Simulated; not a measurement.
Records of electronic-structure calculations.

```xyz
8
Lattice="2.729 2.729 0.000 -2.789 2.789 0.000 0.000 0.000 10.696" Properties=species:S:1:pos:R:3 pbc="T T T" subject="Lattice dynamics of (ZnS)1(CuCl)3 [001] superlattice, started as zinc blende" method="DFT PBE, scalar-relativistic, plane waves, PAW" program="unnamed code" settings_of_one_run="cutoff 420 eV, 8×8×4 k-mesh, fixed occupations" cost="1 run, 4.2 min in all on 8 threads of Intel Xeon Platinum 8259CL at 2.50GHz (Skylake/Cascade Lake), shared host (the runs of this entry)" notes="The structure was built from a prototype and need not be the compound’s stable phase. This run has no spin polarisation, although Cu can carry a moment. The starting cell was built on a prototype and not taken from a measurement, so the phase need not exist. These are harmonic frequencies at zero temperature: anharmonic shifts, linewidths and thermal expansion are left out." space_group_within_0p01_a="Pmm2" volume_per_atom="20.4 Å³" gap_on_the_k_mesh="0.434 eV" highest_optical_mode_at_the_zone_centre_no_lo_to_term="367 cm⁻¹" lowest_optical_zone_centre_mode="15.6 cm⁻¹" imaginary_modes_at_gamma_the_only_wavevector_solved="none"
Cl    1.334    4.124    4.081
Cl    1.364    1.364    6.727
Cl    1.334    4.124    9.364
Cu   -0.030    2.759    2.449
Cu    0.000    0.000    5.239
Cu   -0.030    2.759    7.909
S     1.364    1.364    1.419
Zn    0.000    0.000    0.248
```

[Logs are printed without paths, hosts, clocks, repeated set-up lines and the standing remarks that a program may print on its own settings, such as how far it seeks lower states.]

[Hosts, paths, dates, database ids (printed as entryN), source tags and the programs' standing remarks are cut or masked in the printed files.]
